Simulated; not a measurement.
Consider honeycomb AlN monolayer.

The cell holds 2 atoms: 1 N and 1 Al. Its edges and angles: a = 3.122 Å, b = 3.122 Å, c = 18.000 Å, α = 90.0°, β = 90.0°, γ = 120.0°. Vacuum lies along c.

```xyz
2
Lattice="3.1215 0.0000 0.0000 -1.5608 2.7033 0.0000 0.0000 0.0000 18.0000" Properties=species:S:1:pos:R:3
N     1.5608    0.9011    9.0000
Al    0.0000    1.8022    9.0000
```

Computed with an electronic-structure code: plane-wave DFT, PBE-D3(BJ), built-in PAW. Run with cutoff 420 eV, 18×18×1 k-mesh, smearing width 0.02585 eV, 1 layers, stack honeycomb AlN monolayer. Semilocal functionals give gaps that are too small, and excitons are not included.

Question: What does the calculation give for the electronic bands?

The 8 valence electrons fill 4 bands exactly, which allows a gap. On this path the gap is indirect, 2.92 eV, with the valence top at K and the conduction bottom at Γ. The least direct gap is 3.63 eV.

The electronic bands at the labelled points (eV, zero at the Fermi level of the run, which the smearing sets inside the gap):

```tsv
point	band 2	band 3	band 4	band 5	band 6	band 7	band 8
Γ	-3.74	-2.19	-2.19	1.44	3.41	3.81	4.81
halfway	-4.47	-2.94	-2.58	3.05	4.21	5.13	5.82
M	-6.31	-2.92	-1.77	3.86	4.69	6.85	8.07
halfway	-6.02	-3.83	-1.65	4.15	5.69	7.10	7.79
K	-5.30	-5.08	-1.48	4.58	6.64	6.83	7.69
halfway	-4.73	-3.01	-2.70	3.53	4.36	5.57	6.09
Γ	-3.74	-2.19	-2.19	1.44	3.41	3.81	4.81
```

The electronic bands as a text plot (rows in eV, shown from -6.3 to 4.8 only):

```
    4.6 |+      +        ++++++      +++++++++++++++++   +      +
    4.1 |  +++++++++++++++++   ++++++              +  +++++++++
    3.7 |+++++++     +      +++                     ++    +++++++
    3.2 |+         ++                                 +         +
    2.7 |        ++                                    ++
    2.3 |      ++                                        +++
    1.8 |  ++++                                             +++
    1.3 |++                                                    ++
    0.9 |
    0.4 |
   -0.1 |
   -0.5 |
   -1.0 |
   -1.4 |                         *************
   -1.9 |                *********             **
   -2.4 |*********** ****                        ***     ********
   -2.8 |   ***    ************                     *****   *
   -3.3 |    ******            ***               ***   *****
   -3.8 |****   *                 **            *      ***  *****
   -4.2 |        **                 **       ***      *
   -4.7 |          **                 **  ***       **
   -5.2 |            *                  **       ***
   -5.6 |             ***            ***  *******
   -6.1 |                ************
         Γ                   M           K                      Γ
```

Measured cost of this study's runs, whether or not they are used above (PBE-D3(BJ), AlN, 2 atoms, cutoff 420 eV), all on 2 threads of AMD EPYC 9R14 (Zen 4), shared host:

| run | k-mesh | runs | wall time |
| --- | --- | --- | --- |
| cell relaxation | 12×12×1 | 1 | 5.2 s |
| SCF, bands and DOS | 18×18×1 | 1 | 2.3 s |
| SCF and bands | 18×18×1 | 2 | 2.5 s each |

[Logs are printed without paths, hosts, clocks, repeated set-up lines and the standing remarks that a program may print on its own settings, such as how far it seeks lower states.]

[Hosts, paths, dates, database ids (printed as entryN), source tags and the programs' standing remarks are cut or masked in the printed files.]

[Maps of the electrostatic potential energy from the program leave out the sawtooth potential of an applied field or a dipole correction, so their vacuum need not be flat; planar profiles and work functions include it.]
